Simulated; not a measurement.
## What other settings do to the phonons of AgC (built on the sites of a database entry of LiC)

Aim: a phonon run on AgC (built on the sites of a database entry of LiC) at the usual settings, then tests of other inputs against it.

Method: DFT PBEsol, scalar-relativistic, plane waves, PAW.

Report form: the programs' logs are mostly left out.

The structure was built from a prototype and need not be the compound's stable phase.

### 1. Set-up

It takes space group Immm (No. 71, orthorhombic). The conventional cell has a = 3.538 Å, b = 4.862 Å, c = 6.273 Å, α = 90.00°, β = 90.00°, γ = 90.00°. Nearest to Ag lie 6 C at 2.26 to 2.58 Å. Nearest to C lie 1 C at 1.28 Å and 6 Ag at 2.26 to 2.58 Å. Farther neighbours are not listed.

### 2. Modes at Γ

The cell comes from relaxations at this level that are not shown. The zone centre comes first: it holds the modes that light can see, as far as symmetry allows. The response to a homogeneous field gives the Born charges and the dielectric tensor, and its change with displacement the Raman tensors.

Input file input.yaml:

```yaml
crystal:
  lattice:
    - [-1.7688297355, 2.4311252539, 3.1367103838]
    - [1.7688297355, -2.4311252539, 3.1367103838]
    - [1.7688297355, 2.4311252539, -3.1367103838]
  atoms:
    - { symbol: Ag, position: [0.7188214507, 0.2188214507, 0.5] }
    - { symbol: Ag, position: [0.2811785493, 0.7811785493, 0.5] }
    - { symbol: C, position: [0.1319706291, 0.0, 0.1319706291] }
    - { symbol: C, position: [0.8680293709, 0.0, 0.8680293709] }
kpoints:
  mp_grid: { grid: [8, 8, 8] }
hamiltonian:
  xc: pbesol
scf:
  occupations: { method: fixed }
output:
  eigenvalues: true
phonons:
  method: dfpt
  dielectric: true
  rigid_motions: translations
  raman: true
```

The run is started by

```bash
$ dft run input.yaml --threads 8 --pin off --max-ram 14336MiB --backend cpu --events-out ev --progress --plain --runs-dir out
```

Run time: 11 min. Hardware: 8 threads of Intel Xeon Platinum 8259CL at 2.50GHz (Skylake/Cascade Lake), shared host; peak memory 6 GiB; 84 min of CPU time.

Numbers from this step:

* gap on the k-mesh: 0.7250 eV
* volume per atom: 13.49 Å³
* sum-rule residual before enforcement: 1.25e-4 eV/Å²
* miss of the charge sum rule: 0.002640 e
* estimated error of the dielectric tensor: 0.03288
* estimated error of the Born charges: 0.02094 e
* point group: mmm
* highest optical mode at the zone centre (no LO-TO term): 1732 cm⁻¹
* lowest optical zone-centre mode: -95.81 cm⁻¹
* mean high-frequency dielectric constant: 8.718
* largest Born charge (third of the trace): 0.7334 e
* top of the zone-centre spectrum with the field: 1732 cm⁻¹

Without the LO-TO term. Patterns of degenerate modes are one choice out of their space. Modes at Γ, with each element's share of the kinetic energy (negative means imaginary):

```csv
mode,frequency (cm⁻¹),symmetry,Ag %,C %
1,-95.8,B3u,10,90
2,0.0,acoustic,90,10
3,0.0,acoustic,90,10
4,0.0,acoustic,90,10
5,57.4,B2g,100,0
6,110.1,B3g,96,4
7,149.4,Ag,100,0
8,155.2,B1g,0,100
9,258.2,B1u,10,90
10,284.4,B2u,10,90
11,289.9,B3g,4,96
12,1732.2,Ag,0,100
```

Displacements in mode 1 (-95.8 cm⁻¹), the largest set to 1:
```
Ag1 -0.11  0.00  0.00
Ag2 -0.11  0.00  0.00
C3   1.00  0.00  0.00
C4   1.00  0.00  0.00
```

Displacements in mode 5 (57.4 cm⁻¹), the largest set to 1:
```
Ag1  1.00  0.00  0.00
Ag2 -1.00  0.00  0.00
C3   0.00  0.00  0.00
C4   0.00  0.00  0.00
```

Before it was imposed, the acoustic sum rule was missed by 1.2e-4 eV/Å² and the charge sum rule by 0.0026 e. Small misses are needed for a sound result but don't prove that mesh and cutoff are converged. The lowest optical mode is imaginary, 95.8i cm⁻¹, so the energy falls along it.

The log warns of the k mesh: “the force constants stand on the 8×8×8 k-mesh, whose period is 9.62 times the interband length at k = (0.0000, 0.0000, 0.0000), direct gap 0.730 eV, under 14: take them and everything formed from them as unconverged”.

### 3. Phonons on a q mesh

Stability and thermal properties need the whole zone. Linear response on a 2×2×2 q mesh gives force constants as far as a supercell of that size would, and the tensors from the zone-centre run are typed in so that the long-range dipole term is interpolated apart.

input.yaml, the sections that differ from step 2:

```yaml
phonons:
  method: dfpt
  qmesh: [2, 2, 2]
  temperatures: { t_max: 1000, t_step: 50 }
  qpath:
    path:
      - [[0.0, 0.0, 0.0], [0.5, 0.5, -0.5], [0.32949929, 0.67050071, -0.32949929]]
      - [[-0.32949929, 0.32949929, 0.32949929], [0.0, 0.0, 0.0], [0.40017783, -0.40017783, 0.40017783]]
      - [[0.59982217, 0.40017783, -0.40017783], [0.5, 0.5, -0.5]]
      - [[0.0, 0.0, 0.0], [0.0, 0.5, 0.0], [0.25, 0.25, 0.25], [0.5, 0.0, 0.0], [0.0, 0.0, 0.0], [0.0, 0.0, 0.5], [0.25, 0.25, 0.25]]
    npoints: 10
  non_analytic_term:
    high_frequency_dielectric_tensor: [[6.243, 0.0, 0.0], [0.0, 9.6562, 0.0], [0.0, 0.0, 10.2556]]
    born_effective_charges:
      - { species: Ag, tensor: [[0.706, 0.0, 0.0], [0.0, 0.5228, 0.0], [0.0, 0.0, 0.9714]] }
      - { species: Ag, tensor: [[0.706, 0.0, 0.0], [0.0, 0.5228, 0.0], [0.0, 0.0, 0.9714]] }
      - { species: C, tensor: [[-0.706, 0.0, 0.0], [0.0, -0.5228, 0.0], [0.0, 0.0, -0.9714]] }
      - { species: C, tensor: [[-0.706, 0.0, 0.0], [0.0, -0.5228, 0.0], [0.0, 0.0, -0.9714]] }
    source: "zone-centre run at this cell"
# crystal, kpoints, hamiltonian, scf, output: as in step 2
```

Wall time 88 s (8 threads); peak memory 1.2 GiB.

Numbers from this step:

```
lowest frequency on the path                            : -95.81 cm⁻¹
highest frequency on the path or at a solved wavevector : 1748 cm⁻¹
lowest mode on the q mesh (acoustic modes at Γ apart)   : -95.81 cm⁻¹
```

Frequencies (cm⁻¹) solved at each irreducible wavevector; negative means imaginary. Frequencies by wavevector, by row:

```csv
q in reciprocal lattice units,star,mode 1,mode 2,mode 3,mode 4,mode 10,mode 11,mode 12
0 0 0,1,-95.8,0,0,0,284.4,289.9,1732
0 0 -0.5,2,26.7,52.5,70,78,287.8,407,1724
0 -0.5 0,2,40.2,61.2,61.4,73,308.6,321.9,1737
0 -0.5 -0.5,2,29.4,53.6,76.4,79.2,311.5,409.3,1726
-0.5 -0.5 -0.5,1,6.6,53.2,71.4,74.8,330.8,357.2,1748
```

Symmetry leaves 5 wavevectors to solve. The lowest mode among them, the acoustic zeros apart, lies at Γ and is imaginary, 95.8i cm⁻¹, so the energy falls along it.

### 4. Test: a typed displacement of 0.08 Å

The change under test: a typed displacement of 0.08 Å. A short step drowns in force noise and a long one picks up anharmonic terms. Against the base run the input also has finite displacements, to which this key belongs, in place of linear response, in the unit cell and no typed dielectric and Born tensors.

input.yaml, the sections that differ from step 3:

```yaml
phonons:
  method: fd
  supercell: [1, 1, 1]
  amplitude: 0.08
# crystal, kpoints, hamiltonian, scf, output: as in step 3
```

Elapsed: 63 s, on 8 threads; peak memory 0.64 GiB.

Numbers from this step:

```
sum-rule residual before enforcement : 0.001684 eV/Å²
```

Without the LO-TO term. Patterns of degenerate modes are one choice out of their space. The modes at Γ (shares of kinetic energy by element, %) (negative means imaginary):

```csv
mode,frequency (cm⁻¹),symmetry,Ag %,C %
1,-95.8,B3u,10,90
2,0.0,acoustic,90,10
3,0.0,acoustic,90,10
4,0.0,acoustic,90,10
5,57.4,B2g,100,0
6,110.0,B3g,96,4
7,149.4,Ag,100,0
8,155.3,B1g,0,100
9,258.3,B1u,10,90
10,284.4,B2u,10,90
11,289.8,B3g,4,96
12,1732.2,Ag,0,100
```

With finite displacements and a typed displacement of 0.08 Å in place of linear response, the modes at Γ move by up to 0.1 cm⁻¹. The program judged the typed step too long and went on with 0.005 Å, as its log says.

### 5. What came out

```json
{"highest optical mode at the zone centre (no LO-TO term), base": "1732 cm⁻¹", "lowest optical zone-centre mode, base": "-95.8 cm⁻¹", "highest optical mode at the zone centre (no LO-TO term), a typed displacement of 0.08 Å": "1732 cm⁻¹", "lowest optical zone-centre mode, a typed displacement of 0.08 Å": "-95.8 cm⁻¹"}
```

What this shows: With finite displacements and a typed displacement of 0.08 Å in place of linear response, the modes at Γ move by up to 0.1 cm⁻¹. The program judged the typed step too long and went on with 0.005 Å, as its log says. The base run itself has imaginary modes: it ran to its end, but the structure is not a minimum. With the field response the log warns that the k mesh is coarse for the force constants too, so the frequencies may not be converged. The q mesh stands for a supercell only 7.1 Å across, so branches between the solved wavevectors are rough. The program warns that the interpolation holds no quadrupole term, so branches close to Γ can be off in this crystal. The starting cell was built on a prototype and not taken from a measurement, so the phase need not exist. These are harmonic frequencies at zero temperature: anharmonic shifts, linewidths and thermal expansion are left out.

[Logs are printed without paths, hosts, clocks, repeated set-up lines and the standing remarks that a program may print on its own settings, such as how far it seeks lower states.]

[Hosts, paths, dates, database ids (printed as entryN), source tags and the programs' standing remarks are cut or masked in the printed files.]
